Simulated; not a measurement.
```cif
data_cf
_symmetry_space_group_name_H-M 'P 1'
_symmetry_Int_Tables_number 1
_cell_length_a 2.5981
_cell_length_b 2.5981
_cell_length_c 36.4351
_cell_angle_alpha 90.000
_cell_angle_beta 90.000
_cell_angle_gamma 120.000
_cell_volume 212.98
loop_
_atom_site_label
_atom_site_type_symbol
_atom_site_fract_x
_atom_site_fract_y
_atom_site_fract_z
_atom_site_occupancy
F1 F 0.66667 0.33333 0.45560 1
C2 C 0.66667 0.33333 0.49325 1
C3 C 0.33333 0.66667 0.50675 1
F4 F 0.33333 0.66667 0.54440 1
_calc_subject 'The F-CC-F chair monolayer between two gates'
_calc_method 'plane-wave DFT, PBE-D3(BJ), built-in PAW (and 2 further levels or steps)'
_calc_program 'unnamed code'
_calc_settings_of_one_run 'cutoff 420 eV, 66×66×1 k-mesh, Fermi-Dirac occupations, smearing width 0.02585 eV, 1 layers, stack F-CC-F chair monolayer, gates two, alike, added electrons 0, PAW set soft 2, distance from the layer to a gate 5 Å'
_calc_cost '12 runs, 9.8 min in all on 4 threads of Arm Neoverse V1, shared host (the runs of this entry)'
_calc_notes 'The program’s warnings: xc potential rough in thin density.'
_calc_gap_with_uncharged_gates '3.21 eV'
_calc_gate_voltage_at_10x1e13_holes_per_cm2 '-6.02 V'
_calc_fermi_level_shift_at_10x1e13_holes_per_cm2 '-1.83 eV'
_calc_gate_voltage_at_10x1e13_electrons_per_cm2 '+6.06 V'
_calc_fermi_level_shift_at_10x1e13_electrons_per_cm2 '+1.99 eV'
_calc_total_capacitance_near_8x1e13_holes_per_cm2 '3.64 µF/cm²'
_calc_mean_quantum_capacitance_near_8x1e13_holes_per_cm2 '80 µF/cm²'
```

[Logs are printed without paths, hosts, clocks, repeated set-up lines and the standing remarks that a program may print on its own settings, such as how far it seeks lower states.]

[Hosts, paths, dates, database ids (printed as entryN), source tags and the programs' standing remarks are cut or masked in the printed files.]

[Maps of the electrostatic potential energy from the program leave out the sawtooth potential of an applied field or a dipole correction, so their vacuum need not be flat; planar profiles and work functions include it.]
